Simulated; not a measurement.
# Calculated records

### YP (model cell, started as wurtzite): phonons and vibrational spectra

Symmetry: P6_3/mmc, No. 194, hexagonal system. Conventional cell: a = 4.746 Å, b = 4.746 Å, c = 5.545 Å, α = 90.00°, β = 90.00°, γ = 120.00°. Y has 5 P at 2.74 to 2.77 Å nearest. P has 5 Y at 2.74 to 2.77 Å nearest. Farther neighbours are not listed.

```
Y P
1.0
     4.74647    0.00000    0.00000
    -2.37323    4.11056    0.00000
     0.00000    0.00000    5.54541
Y P
2 2
Direct
  0.33333 0.66667 0.93750
  0.66667 0.33333 0.43750
  0.33333 0.66667 0.43750
  0.66667 0.33333 0.93750
```

```yaml
method: DFT PBEsol, scalar-relativistic, plane waves, PAW
program: unnamed code
settings_of_one_run: cutoff 420 eV, 10×10×8 k-mesh, 2×2×1 q-mesh, Methfessel-Paxton occupations, smearing width 0.15 eV
cost: 4 runs, 1.9 min in all on 4 threads of Arm Neoverse V2, shared host (the runs of this entry)
notes: The structure was built from a prototype and need not be the compound’s stable phase. The program’s warnings: eigensolver not converged. The q mesh is too sparse to interpolate, so only the solved wavevectors are given. The relaxed cell left the space group of the starting entry, even within 0.1 Å, so it may not be the phase that the entry, or a measurement on it, describes. With no gap, or one that is small against the smearing, the frequencies hang on the k mesh and the smearing, most of all near Kohn anomalies. A semilocal functional can close a gap that the real compound would have, so the metallic treatment may be an artefact of the level. A phonon run warned that its eigensolver left some bands unconverged in a pass. The starting cell was built on a prototype and not taken from a measurement, so the phase need not exist. These are harmonic frequencies at zero temperature: anharmonic shifts, linewidths and thermal expansion are left out.
space_group_after_relaxation_within_0p01_a: P6_3/mmc
volume_per_atom: 27.0 Å³
electronic_character: no gap on this mesh
highest_optical_mode_at_the_zone_centre_no_lo_to_term: 290 cm⁻¹
lowest_optical_zone_centre_mode: 122 cm⁻¹
lowest_mode_on_the_q_mesh_acoustic_modes_at_gamma_apart: 25.2 cm⁻¹
imaginary_modes_on_the_2x2x1_q_mesh: none
```

The structure is a minimum as far as tested: no mode is imaginary at the 2 irreducible wavevectors of the 2×2×1 mesh, and the softest away from the acoustic zeros lies at 25 cm⁻¹. The optical modes at Γ span 122 to 290 cm⁻¹.

[Logs are printed without paths, hosts, clocks, repeated set-up lines and the standing remarks that a program may print on its own settings, such as how far it seeks lower states.]

[Hosts, paths, dates, database ids (printed as entryN), source tags and the programs' standing remarks are cut or masked in the printed files.]
